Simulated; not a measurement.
Computed results, one entry a study.

**PbO2 monolayer (1T): relaxing the cell for a phonon run**

The cell holds 3 atoms: 1 Pb and 2 O. Its edges and angles: a = 3.342 Å, b = 3.342 Å, c = 28.308 Å, α = 90.0°, β = 90.0°, γ = 120.0°. Vacuum lies along c.

```
Pb O
1.0
     3.34224    0.00000    0.00000
    -1.67112    2.89446    0.00000
     0.00000    0.00000   28.30800
Pb O
1 2
Cartesian
  0.0000 0.0000 10.0000
  0.0000 1.9296 11.0371
  1.6711 0.9648 8.9629
```

- method: DFT LDA, scalar-relativistic, plane waves, PAW
- program: unnamed code
- settings of one run: cutoff 420 eV, 12×12×1 k-mesh, fixed occupations
- cost: 4 runs, 10 s in all on 8 threads of Arm Neoverse V1, shared host (the runs of this entry)
- notes: Values taken over the cell’s volume include its vacuum. The program’s warnings: xc potential rough in thin density. Spin-orbit coupling is left out, which can matter for the heavy elements here. The starting cell was built on a prototype and not taken from a measurement.
- space group after relaxation (within 0.01 Å): P-3m1
- lattice constant a: 3.342 Å
- lattice constant b: 3.342 Å
- area per atom: 3.23 Å²
- gap on the k-mesh: 1.47 eV

The largest force component left is 0.79 meV/Å, within the tolerances set. The relaxation keeps the symmetry of its start, so it says nothing on stability against lower symmetry.

[Logs are printed without paths, hosts, clocks, repeated set-up lines and the standing remarks that a program may print on its own settings, such as how far it seeks lower states.]

[Hosts, paths, dates, database ids (printed as entryN), source tags and the programs' standing remarks are cut or masked in the printed files.]
